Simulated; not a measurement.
Computed results, one entry a study.

```
Gap series from Pd(110) / 4.0 Å vacuum / Pd(110)
1.0
     2.75050    0.00000    0.00000
     0.00000    3.88980    0.00000
     0.00000    0.00000   62.00806
Pd
34
Direct
  0.00000 0.00000 0.11289
  0.50000 0.50000 0.13507
  0.00000 0.00000 0.15725
  0.50000 0.50000 0.17942
  0.00000 0.00000 0.20160
  0.50000 0.50000 0.22378
  0.00000 0.00000 0.24596
  0.50000 0.50000 0.26814
  0.00000 0.00000 0.29032
  0.50000 0.50000 0.31250
  0.00000 0.00000 0.33467
  0.50000 0.50000 0.35685
  0.00000 0.00000 0.37903
  0.50000 0.50000 0.40121
  0.00000 0.00000 0.42339
  0.50000 0.50000 0.44557
  0.00000 0.00000 0.46775
  0.00000 0.00000 0.53225
  0.50000 0.50000 0.55443
  0.00000 0.00000 0.57661
  0.50000 0.50000 0.59879
  0.00000 0.00000 0.62097
  0.50000 0.50000 0.64315
  0.00000 0.00000 0.66533
  0.50000 0.50000 0.68750
  0.00000 0.00000 0.70968
  0.50000 0.50000 0.73186
  0.00000 0.00000 0.75404
  0.50000 0.50000 0.77622
  0.00000 0.00000 0.79840
  0.50000 0.50000 0.82058
  0.00000 0.00000 0.84275
  0.50000 0.50000 0.86493
  0.00000 0.00000 0.88711
# method: plane-wave DFT, PBE, PAW files; density and current solved under bias between two reservoirs (Landauer), atoms on ideal sites; PAW set soft_1 (and 2 further levels or steps)
# program: unnamed code
# settings of one run: cutoff 420 eV, 7×5×1 k-mesh, Fermi-Dirac occupations, smearing width 0.1 eV, left face Pd(110), right face Pd(110), gap 4 A, plane to plane, PAW set soft 1
# cost: 2 runs, 90 min in all on 4 threads of Arm Neoverse V1, shared host (the runs of this entry)
# notes: The program’s warnings: xc potential rough in thin density. That is far under a work function; overlap of the surface potentials can’t be assumed to explain it, and resonant states of the two faces may carry the current. On every other k-point the current at 4 Å differs by up to 3.4 % (at 0.4 V), a sign, though no proof, that the mesh serves.
# I/V at 0.4 V, gap 4 Å: 0.2923 G0 per cell
# I/V at 0.4 V, gap 5.5 Å: 0.02598 G0 per cell
# decay constant β between the two widest gaps: 1.61 Å⁻¹
# apparent barrier ħ²β²/8m from the widest gaps: 2.48 eV
```

[Logs are printed without paths, hosts, clocks, repeated set-up lines and the standing remarks that a program may print on its own settings, such as how far it seeks lower states.]

[Hosts, paths, dates, database ids (printed as entryN), source tags and the programs' standing remarks are cut or masked in the printed files.]
